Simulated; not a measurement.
## LiCaCl3 (model cell, started as cubic perovskite with Ca in the octahedra): phonon inputs changed

Which inputs matter for the phonons of LiCaCl3 (model cell, started as cubic perovskite with Ca in the octahedra), and which break the run?

Method: DFT PBEsol, scalar-relativistic, plane waves, PAW; PAW set soft_1.

The structure was built from a prototype and need not be the compound's stable phase.

## 1. Starting point

Symmetry: Pm-3m, No. 221, cubic system. The conventional cell has a = 5.267 Å, b = 5.267 Å, c = 5.267 Å, α = 90.00°, β = 90.00°, γ = 90.00°. Nearest to Li lie 12 Cl at 3.72 Å. Nearest to Ca lie 6 Cl at 2.63 Å. Nearest to Cl lie 2 Ca at 2.63 Å. Farther neighbours and most contacts between anions are not listed.

Structure file:

```cif
data_structure
_symmetry_space_group_name_H-M 'P 1'
_symmetry_Int_Tables_number 1
_cell_length_a 5.2669
_cell_length_b 5.2669
_cell_length_c 5.2669
_cell_angle_alpha 90.000
_cell_angle_beta 90.000
_cell_angle_gamma 90.000
_cell_volume 146.11
loop_
_atom_site_label
_atom_site_type_symbol
_atom_site_fract_x
_atom_site_fract_y
_atom_site_fract_z
_atom_site_occupancy
Li1 Li 0.00000 0.00000 0.00000 1
Ca2 Ca 0.50000 0.50000 0.50000 1
Cl3 Cl 0.50000 0.50000 0.00000 1
Cl4 Cl 0.50000 0.00000 0.50000 1
Cl5 Cl 0.00000 0.50000 0.50000 1
```

## 2. Zone-centre response

The cell comes from relaxations at this level that are not shown. The zone centre comes first: it holds the modes that light can see, as far as symmetry allows. The response to a homogeneous field gives the Born charges and the dielectric tensor.

input.yaml

```yaml
crystal:
  lattice:
    - [5.2669287819, 0.0, 0.0]
    - [0.0, 5.2669287819, 0.0]
    - [0.0, 0.0, 5.2669287819]
  atoms:
    - { symbol: Li, position: [0.0, 0.0, 0.0] }
    - { symbol: Ca, position: [0.5, 0.5, 0.5] }
    - { symbol: Cl, position: [0.5, 0.5, 0.0] }
    - { symbol: Cl, position: [0.5, 0.0, 0.5] }
    - { symbol: Cl, position: [0.0, 0.5, 0.5] }
kpoints:
  mp_grid: { grid: [4, 4, 4] }
hamiltonian:
  xc: pbesol
  pseudopotentials: { kind: paw, paw: { folder: soft_1 }, xc_functional: pbe }
scf:
  occupations: { method: fixed }
output:
  eigenvalues: true
phonons:
  method: dfpt
  dielectric: true
  rigid_motions: translations
```

Started as:

```bash
dft run input.yaml --threads 4 --pin off --max-ram 16384MiB --backend cpu --events-out ev --progress --plain --runs-dir out
```

Numbers of over 12 decimals in the logs are rounded to 6 here.

Log:

```text
Engine: dft, aarch64-unknown-linux-gnu
Pseudopotentials: kind: paw
Pseudopotential: Li, paw, valence charge 3, recommended cutoff 420 eV (normal), soft_1/Li.paw
Pseudopotential: Ca, paw, valence charge 10, recommended cutoff 420 eV (normal), soft_1/Ca.paw
Pseudopotential: Cl, paw, valence charge 7, recommended cutoff 420 eV (normal), soft_1/Cl.paw
Functional definition: PBEsol
  exchange = pbesol_x
  correlation = pbesol_c
Crystal: 5 atoms, lattice volume = 146.107 Å³
Basis set: ecut = 420 eV, 2897 PW (Γ), exchange–correlation on 72×72×72 points (8 copies of the dense FFT grid, shifted against one another)
Bands: 22, of which v1, the nominal top of the filled ones, is band 17 counted from 1 (16 counted from 0)
Symmetry: 48 space group operations
k-points: 30 of 64 (irreducible under 2 space group operations, time reversal used)
Non-local potential: Li, projectors of the file, l = 0: 3, l = 1: 2, l = 2: 1
Non-local potential: Ca, projectors of the file, l = 0: 3, l = 1: 2, l = 2: 2
Non-local potential: Cl, projectors of the file, l = 0: 2, l = 1: 2, l = 2: 1
PAW form: soft (Blöchl's): semilocal exchange-correlation on the pseudo side does not see the compensation charge
PAW frozen core: Ca, regenerated for the run's functional, and the local potential with it (the file was generated under x = pbe(κ = 0.804, μ = 0.219515), c = pbe(β = 0.066725))
PAW frozen core: Cl, regenerated for the run's functional, and the local potential with it (the file was generated under x = pbe(κ = 0.804, μ = 0.219515), c = pbe(β = 0.066725))
PAW one-centre angular grid: Li, 110 points (default); XC on 64 Gauss nodes
PAW one-centre angular grid: Ca, 110 points (default); XC on 64 Gauss nodes
PAW one-centre angular grid: Cl, 110 points (default); XC on 64 Gauss nodes
Initial density: superposition of atomic densities (chi_scale 0.1, normalization cell), built separately for each of the 2 bonded fragments (scf.initial_density.interfragment_charge_transfer: auto; true builds it for the cell as a whole; a typed value also counts as a typed key of the start: scf.initial_density.chi_scale says what that changes, if anything)
Initial wavefunctions: pseudopotential atomic-orbital guess
Functional: x = pbesol(κ = 0.804, μ = 0.123457), c = pbesol(β = 0.046)
SCF iter   1: F=—  HF=-5191.874420 eV  |F-HF|=—  |Δ(HF+E_count)|=         —  Δρ=4.99e-2  dr2=9.18e0  ethr=3.10e-3  ⟨swp⟩=6.1  Hψ=3438  notcnv=0  defer=69
preconditioner: auto → Resta (q_TF=auto, 2.140 Å⁻¹)  ε∞=4.4  [insulator: Δε(μ)=2.151 eV  Ē_g=8.149 eV  n_scr=26 (ndim 8)  ℏωp=15.0 eV  f_vac=0.000  ε∞_Penn≈4.4]
SCF iter   2: F=—  HF=-5189.180221 eV  |F-HF|=—  |Δ(HF+E_count)|=    2.69e0  Δρ=1.62e-2  dr2=1.58e0  ethr=3.10e-3  ⟨swp⟩=4.7  Hψ=1952  notcnv=0  defer=56
SCF iter   3: F=—  HF=-5188.630435 eV  |F-HF|=—  |Δ(HF+E_count)|=   5.50e-1  Δρ=7.89e-3  dr2=4.21e-1  ethr=3.10e-3  ⟨swp⟩=3.8  Hψ=1387  notcnv=0  defer=60
SCF iter   4: F=—  HF=-5188.477100 eV  |F-HF|=—  |Δ(HF+E_count)|=   1.53e-1  Δρ=2.07e-3  dr2=2.17e-2  ethr=1.24e-3  ⟨swp⟩=3.9  Hψ=1379  notcnv=0  defer=66
SCF iter   5: F=—  HF=-5188.481008 eV  |F-HF|=—  |Δ(HF+E_count)|=   3.91e-3  Δρ=7.85e-4  dr2=1.93e-3  ethr=6.39e-5  ⟨swp⟩=3.6  Hψ=1236  notcnv=0  defer=86
SCF iter   6: F=—  HF=-5188.482092 eV  |F-HF|=—  |Δ(HF+E_count)|=   1.08e-3  Δρ=1.60e-4  dr2=5.49e-5  ethr=5.68e-6  ⟨swp⟩=3.7  Hψ=1153  notcnv=0  defer=87
SCF iter   7: F=—  HF=-5188.482157 eV  |F-HF|=—  |Δ(HF+E_count)|=   6.44e-5  Δρ=2.97e-5  dr2=2.66e-6  ethr=1.61e-7  ⟨swp⟩=2.1  Hψ=1108  notcnv=0  defer=80
SCF iter   8: F=—  HF=-5188.482160 eV  |F-HF|=—  |Δ(HF+E_count)|=   3.45e-6  Δρ=6.99e-6  dr2=1.15e-7  ethr=7.83e-9  ⟨swp⟩=2.1  Hψ=1113  notcnv=0  defer=67
SCF iter   9: F=—  HF=-5188.482160 eV  |F-HF|=—  |Δ(HF+E_count)|=   2.84e-7  Δρ=1.59e-6  dr2=5.81e-9  ethr=3.39e-10  ⟨swp⟩=2.0  Hψ=1058  notcnv=0  defer=66
SCF iter  10: F=—  HF=-5188.482160 eV  |F-HF|=—  |Δ(HF+E_count)|=   1.55e-8  Δρ=3.88e-7  dr2=2.45e-10  ethr=1.71e-11  ⟨swp⟩=2.0  Hψ=1114  notcnv=0  defer=67
SCF iter  11: F=-5188.482160 eV  HF=-5188.482160 eV  |F-HF|=2.00e-11  |Δ(HF+E_count)|=   1.06e-9  Δρ=9.24e-8  dr2=1.15e-11  ethr=1.00e-12  ⟨swp⟩=16.2  Hψ=5488  notcnv=0
SCF 1 converged in 11 iterations: F = -5188.482160 eV  dr2 = 1.15e-11
  greatest PAW one-centre occupation: 0.999 electrons in one spin orbital (limit 2), on the Li atom at site 0 (counted from 0), in its partial waves of l = 0
DFPT response loops at Γ: preconditioner auto → none (the input reference at scf.mixing.eps_inf says where Resta's filter doesn't serve); β = 0.50; Broyden in place of MSR1
── the response to a field inside a basis, on 4×4×4 k-points: an SCF that follows is theirs, and a resumed run solves both again ──
Bands: 18, of which v1, the nominal top of the filled ones, is band 17 counted from 1 (16 counted from 0)
k-points: 4 of 64
Initial density: handed on by an earlier stage of this run
Initial wavefunctions: pseudopotential atomic-orbital guess (no wavefunctions were taken with the density)
Eigensolver: Dense (4 Hₖ)
SCF iter   1: F=—  HF=-5188.476284 eV  |F-HF|=—  |Δ(HF+E_count)|=         —  Δρ=8.58e-5  dr2=1.87e-6  ethr=1.00e-1
preconditioner: auto → Resta (q_TF=auto, 2.140 Å⁻¹)  ε∞=3.8  [insulator: Δε(μ)=4.247 eV  Ē_g=9.036 eV  n_scr=26 (ndim 8)  ℏωp=15.0 eV  f_vac=0.177  ε∞_Penn≈3.8]
SCF iter   2: F=—  HF=-5188.476287 eV  |F-HF|=—  |Δ(HF+E_count)|=   2.42e-6  Δρ=4.52e-5  dr2=5.58e-7  ethr=5.51e-9
SCF iter   3: F=-5188.476288 eV  HF=-5188.476288 eV  |F-HF|=2.56e-9  |Δ(HF+E_count)|=   1.01e-6  Δρ=1.61e-6  dr2=3.41e-9  ethr=1.64e-9
SCF 1 converged in 3 iterations: F = -5188.476288 eV  dr2 = 3.41e-9
DFPT response loops at Γ: mixed as the last ones told, above
SCF converged after 11 iterations
Free energy (F): -5188.482160 eV
Harris-Foulkes:  -5188.482160 eV  (|F-HF|=2.00e-11)
Internal energy: -5188.482160 eV  (E = F + TS)
E sigma→0 (E₀):  -5188.482160 eV
Fermi energy:    0.561177 eV
--- Per-component energies (eV) ---
  E_band       = -358.077594
  E_kinetic    = 728.172865
  E_local      = -2141.323539  (includes V_loc(G=0)·N_el)
  E_nonlocal   = 166.028249
  E_hartree    = 752.998435
  E_xc         = -455.164275
  E_vxc        = -518.281108  (∫ρ·V_xc dr)
  E_paw        = -2791.342216  (= ΣΔE_a)
  E_vpaw       = -98.671465  (= ΣTr[D̂ρ^β])
  E_aug_tail   = 0.000570  (compensation charges beyond the density's cutoff)
  E_ewald      = -1448.206341
  E_core_change = 0.354091  (= ΣΔE_core)
  E_smearing   = -0.000000  (= −TS)
  E_closure    = 0.000000  (closes the sum)
  Σ components = -5188.482160   (vs F -5188.482160, Δ=0.00e0)
--- Band table (eV; the first three rows and the last of 30) ---
  k-point 0: bands = [... 13 lower, -0.0198, 0.2452, 0.2452, 0.2452, 4.2989, 6.1993, 6.1993, 6.1993, ... 1 higher]
  k-point 1: bands = [... 13 lower, -0.1766, -0.0913, 0.1843, 0.1843, 4.8425, 6.2515, 6.6854, 6.6854, ... 1 higher]
  k-point 2: bands = [... 13 lower, -0.4351, -0.1600, 0.1688, 0.1688, 5.8938, 6.1255, 6.3063, 7.1887, ... 1 higher]
  k-point 29: bands = [... 13 lower, -0.9588, 0.5612, 0.5612, 0.5612, 5.2637, 8.2524, 8.2524, 8.2524, ... 1 higher]
--- Phonons (Γ-DFPT): 4 representative perturbations + reference, on 30 of 64 k-points (Σ response iterations 12) ---
  k mesh reduced under 2 symmetry operations, with k and −k counted as one. Each operation leaves every solved perturbation unchanged. A smaller set is not considered because the run solves the response to a homogeneous field
  ASR residual: 1.296e-4 → 0.000e0 eV/Å²; symmetrization residual: 7.015e-7 eV/Å²
  ASR residual per site (eV/Å²): 4.15e-5 5.99e-5 1.30e-4 1.30e-4 1.30e-4
  Γ frequencies (cm⁻¹): -180.68 -180.68 -180.68 -42.12 -42.12 -42.12 0.00 0.00 0.00 105.76 105.76 105.76 301.03 301.03 301.03
  ε∞ (high-frequency dielectric tensor):
        2.636342    -0.000000     0.000000
       -0.000000     2.636342     0.000000
        0.000000     0.000000     2.636342
  softest optical mode at Γ: -180.68 cm⁻¹; the repairs (sum rule, projections) moved no ω² at Γ by more than (1.43 cm⁻¹)²
  Born effective charges Z* (e; rows j = field, columns β = displacement):
    site 0:
         1.34678    0.00000    0.00000
         0.00000    1.34678    0.00000
        -0.00000    0.00000    1.34678
    site 1:
         2.37428    0.00000    0.00000
         0.00000    2.37428    0.00000
        -0.00000    0.00000    2.37428
    site 2:
        -0.87758    0.00000    0.00000
        -0.00000   -0.87758    0.00000
        -0.00000    0.00000   -1.96589
    site 3:
        -0.87758    0.00000    0.00000
         0.00000   -1.96589    0.00000
         0.00000    0.00000   -0.87758
    site 4:
        -1.96589   -0.00000   -0.00000
        -0.00000   -0.87758    0.00000
        -0.00000    0.00000   -0.87758
  Z* charge neutrality: 7.311e-3 e pre-enforcement
  solved inside a basis spanned on kpoints, on 4×4×4 k-points, its susceptibility summed on 8×8×8: ε∞ is read to err by 5.7e-3, Z* by 1.3e-2 e (field_mesh: kpoints solves on kpoints); Z* is corrected for what the basis lacks
  optical modes at Γ without the LO–TO term, one row a degenerate level:
      ω (cm⁻¹)  modes    IR ((D/Å)²/amu)
       -180.68      3            21.8662
        -42.12      3             0.0000
        105.76      3             0.5986
        301.03      3            15.9122
  optical modes at Γ + LO–TO along q̂ = [1.0000, 0.0000, 0.0000]:
      ω (cm⁻¹)  modes    IR ((D/Å)²/amu)
       -180.68      2            14.5774
        -59.55      1             3.2213
        -42.12      3             0.0000
        105.76      2             0.3991
        115.67      1             0.7129
        301.03      2            10.6081
        360.77      1             8.8581
  optical modes at Γ + LO–TO along q̂ = [0.0000, 1.0000, 0.0000]:
      ω (cm⁻¹)  modes    IR ((D/Å)²/amu)
       -180.68      2            14.5774
        -59.55      1             3.2213
        -42.12      3             0.0000
        105.76      2             0.3991
        115.67      1             0.7129
        301.03      2            10.6081
        360.77      1             8.8581
  optical modes at Γ + LO–TO along q̂ = [0.0000, 0.0000, 1.0000]:
      ω (cm⁻¹)  modes    IR ((D/Å)²/amu)
       -180.68      2            14.5774
        -59.55      1             3.2213
        -42.12      3             0.0000
        105.76      2             0.3991
        115.67      1             0.7129
        301.03      2            10.6081
        360.77      1             8.8581
```

It took 22 s on 4 threads of Arm Neoverse V1, shared host; peak memory 0.73 GiB; 80 s of CPU time.

A gap read on the k-mesh alone can miss the band edges.

Numbers from this step:

```
gap on the k-mesh                                       : 3.738 eV
volume per atom                                         : 29.22 Å³
sum-rule residual before enforcement                    : 1.30e-4 eV/Å²
miss of the charge sum rule                             : 0.007311 e
estimated error of the dielectric tensor                : 0.005700
estimated error of the Born charges                     : 0.01350 e
point group                                             : m-3m
highest optical mode at the zone centre (no LO-TO term) : 301.0 cm⁻¹
lowest optical zone-centre mode                         : -180.7 cm⁻¹
mean high-frequency dielectric constant                 : 2.636
largest Born charge (third of the trace)                : 2.374 e
top of the zone-centre spectrum with the field          : 360.8 cm⁻¹
```

Without the LO-TO term. Patterns of degenerate modes are one choice out of their space. Modes at Γ, with each element's share of the kinetic energy (negative means imaginary):

```
mode  frequency (cm⁻¹)  symmetry  Li %  Ca %  Cl %
   1            -180.7       T1u    89     0    11
   2            -180.7       T1u    89     0    11
   3            -180.7       T1u    89     0    11
   4             -42.1       T2u     0     0   100
   5             -42.1       T2u     0     0   100
   6             -42.1       T2u     0     0   100
   7               0.0  acoustic     5    26    69
   8               0.0  acoustic     5    26    69
   9               0.0  acoustic     5    26    69
  10             105.8       T1u     7    35    58
  11             105.8       T1u     7    35    58
  12             105.8       T1u     7    35    58
  13             301.0       T1u     0    38    62
  14             301.0       T1u     0    38    62
  15             301.0       T1u     0    38    62
```

Displacements in mode 2 (-180.7 cm⁻¹), the largest set to 1:
```
Li1  0.00 -0.29  1.00
Ca2  0.00 -0.01  0.02
Cl3  0.00  0.03  0.01
Cl4  0.00  0.00 -0.11
Cl5  0.00  0.03 -0.11
```

Displacements in mode 14 (301.0 cm⁻¹), the largest set to 1:
```
Li1  0.00  0.00 -0.04
Ca2  0.00  0.03 -0.75
Cl3  0.00  0.00  1.00
Cl4  0.00 -0.04 -0.07
Cl5  0.00  0.00 -0.07
```

Before it was imposed, the acoustic sum rule was missed by 1.3e-4 eV/Å² and the charge sum rule by 0.0073 e. Small misses are needed for a sound result but don't prove that mesh and cutoff are converged. The lowest optical mode is imaginary, 180.7i cm⁻¹, so the energy falls along it.

## 3. Response at finite wavevector

Stability and thermal properties need the whole zone. Linear response on a 2×2×2 q mesh gives force constants as far as a supercell of that size would, and the tensors from the zone-centre run are typed in so that the long-range dipole term is interpolated apart.

input.yaml, the sections that differ from step 2:

```yaml
phonons:
  method: dfpt
  qmesh: [2, 2, 2]
  temperatures: { t_max: 1000, t_step: 50 }
  qpath:
    path:
      - [[0.0, 0.0, 0.0], [0.0, 0.5, 0.0], [0.5, 0.5, 0.0], [0.0, 0.0, 0.0], [0.5, 0.5, 0.5], [0.0, 0.5, 0.0]]
      - [[0.5, 0.5, 0.5], [0.5, 0.5, 0.0]]
    npoints: 10
  non_analytic_term:
    high_frequency_dielectric_tensor: [[2.6363, 0.0, 0.0], [0.0, 2.6363, 0.0], [0.0, 0.0, 2.6363]]
    born_effective_charges:
      - { species: Li, tensor: [[1.3468, 0.0, 0.0], [0.0, 1.3468, 0.0], [0.0, 0.0, 1.3468]] }
      - { species: Ca, tensor: [[2.3743, 0.0, 0.0], [0.0, 2.3743, 0.0], [0.0, 0.0, 2.3743]] }
      - { species: Cl, tensor: [[-0.8776, 0.0, 0.0], [0.0, -0.8776, 0.0], [0.0, 0.0, -1.9659]] }
      - { species: Cl, tensor: [[-0.8776, 0.0, 0.0], [0.0, -1.9659, 0.0], [0.0, 0.0, -0.8776]] }
      - { species: Cl, tensor: [[-1.9659, 0.0, 0.0], [0.0, -0.8776, 0.0], [0.0, 0.0, -0.8776]] }
    source: "zone-centre run at this cell"
# crystal, kpoints, hamiltonian, scf, output: as in step 2
```

Log:

```text
[...]
Crystal: 5 atoms, lattice volume = 146.107 Å³
Basis set: ecut = 420 eV, 2897 PW (Γ), exchange–correlation on 72×72×72 points (8 copies of the dense FFT grid, shifted against one another)
Bands: 22, of which v1, the nominal top of the filled ones, is band 17 counted from 1 (16 counted from 0)
Symmetry: 48 space group operations
k-points: 10 of 64
[...]
SCF iter   1: F=—  HF=-5191.874537 eV  |F-HF|=—  |Δ(HF+E_count)|=         —  Δρ=4.99e-2  dr2=9.18e0  ethr=3.10e-3  ⟨swp⟩=6.1  Hψ=1124  notcnv=0  defer=22
[...]
SCF iter  12: F=-5188.482160 eV  HF=-5188.482160 eV  |F-HF|=3.64e-12  |Δ(HF+E_count)|=  2.55e-11  Δρ=2.25e-8  dr2=9.04e-13  ethr=1.00e-12  ⟨swp⟩=15.7  Hψ=1720  notcnv=0
SCF 1 converged in 12 iterations: F = -5188.482160 eV  dr2 = 9.04e-13
[...]
NSCF: frozen V_eff on 10 k-points
[...]
DFPT response loops at q = (0, 0, 0) (fractional): preconditioner auto → none (the input reference at scf.mixing.eps_inf says where Resta's filter doesn't serve); β = 0.50; Broyden in place of MSR1
[...]
SCF converged after 12 iterations
Free energy (F): -5188.482160 eV
[...]
Internal energy: -5188.482160 eV  (E = F + TS)
E sigma→0 (E₀):  -5188.482160 eV
Fermi energy:    0.561176 eV
[...]
--- Band table (eV; the first three rows and the last of 10) ---
  k-point 0: bands = [... 13 lower, -0.0198, 0.2452, 0.2452, 0.2452, 4.2989, 6.1993, 6.1993, 6.1993, ... 1 higher]
  k-point 1: bands = [... 13 lower, -0.1766, -0.0913, 0.1843, 0.1843, 4.8425, 6.2515, 6.6854, 6.6854, ... 1 higher]
  k-point 2: bands = [... 13 lower, -0.4351, -0.1600, 0.1688, 0.1688, 5.8938, 6.1255, 6.3063, 7.1887, ... 1 higher]
  k-point 9: bands = [... 13 lower, -0.9588, 0.5612, 0.5612, 0.5612, 5.2637, 8.2524, 8.2524, 8.2524, ... 1 higher]
--- Phonons (Γ-DFPT): 4 representative perturbations + reference (Σ response iterations 12) ---
  ASR residual: 1.294e-4 → 0.000e0 eV/Å²; symmetrization residual: 6.354e-7 eV/Å²
  ASR residual per site (eV/Å²): 3.76e-5 1.29e-4 6.64e-5 6.64e-5 6.64e-5
[...]
--- Phonons (arbitrary-q DFPT): 4 irreducible q on the 2×2×2 mesh ---
  q = [0.0000, 0.0000, 0.0000] (star 1, of the zone-centre solve; hermiticity 1.71e-7, symmetrization 5.17e-13): -180.68 -180.68 -180.68 -42.12 -42.12 -42.12 -0.00 0.00 0.00 105.76 105.76 105.76 301.03 301.03 301.03
  q = [0.0000, 0.0000, -0.5000] (star 3, 9 solved perturbations in 216 linear systems a pass and spin channel, the states on 27 of 64 k-point pairs; hermiticity 6.91e-7, symmetrization 3.47e-7): -171.21 -171.21 -43.30 -43.30 -31.59 60.19 60.19 75.79 86.21 88.02 88.02 248.75 286.28 300.70 300.70
[...]
sum rule: each row above includes the acoustic sum rule's correction from the zone centre's row sums; it moved no ω² by more than (1.21 cm⁻¹)²
  mesh force constants: q→R imaginary residual 3.84e-18; ASR residual 1.294e-4 → 0.000e0 eV/Å²; symmetrization residual 3.553e-15 eV/Å²
  interpolated dispersion: 63 rows × 15 modes
  density of states and harmonic sums: on the 12×12×12 q-mesh, interpolated from the force constants of a 2×2×2 supercell (with the dipole–dipole term of supplied tensors)
  largest difference from the sums on the solved wave vectors: F 8.73e-2 eV, S 1.07e-4 and C_V 3.65e-5 eV/K
  zero-point energy: 0.103071 eV/cell   skipped modes (ω ≤ 0): 464, of them read as no rigid motion or as one in doubt: 461 (5.477e0 modes/cell left out, lowest -180.68 cm⁻¹)   left out of the sums: 3.65e-1 of the cell's modes: C_V's classical limit lies that fraction below 3 k_B per atom; for a crystal, a wire or a layer, F and S can be off by more, and a phonons.interpolated_qmesh denser along its periods is the remedy for the sampling
```

Run time: 53 s. Hardware: 4 threads; peak memory 0.64 GiB.

This step gave:

```
sum-rule residual before enforcement                    : 1.29e-4 eV/Å²
lowest frequency on the path                            : -180.7 cm⁻¹
highest frequency on the path or at a solved wavevector : 360.8 cm⁻¹
lowest mode on the q mesh (acoustic modes at Γ apart)   : -180.7 cm⁻¹
```

Frequencies (cm⁻¹) solved at each irreducible wavevector; negative means imaginary. Frequencies by wavevector, by row:

```csv
q in reciprocal lattice units,star,mode 1,mode 2,mode 3,mode 4,mode 13,mode 14,mode 15
0 0 0,1,-180.7,-180.7,-180.7,-42.1,301,301,301
0 0 -0.5,3,-171.2,-171.2,-43.3,-43.3,286.3,300.7,300.7
0 -0.5 -0.5,3,-160.5,-160.5,-157.9,-86.3,254.6,286.5,300.4
-0.5 -0.5 -0.5,1,-178.3,-178.3,-178.3,-86.5,244.6,244.6,294.8
```

Symmetry leaves 4 wavevectors to solve. The lowest mode among them, the acoustic zeros apart, lies at Γ and is imaginary, 180.7i cm⁻¹, so the energy falls along it.

[end of part 1 of 2]

[Logs are printed without paths, hosts, clocks, repeated set-up lines and the standing remarks that a program may print on its own settings, such as how far it seeks lower states.]

[Hosts, paths, dates, database ids (printed as entryN), source tags and the programs' standing remarks are cut or masked in the printed files.]
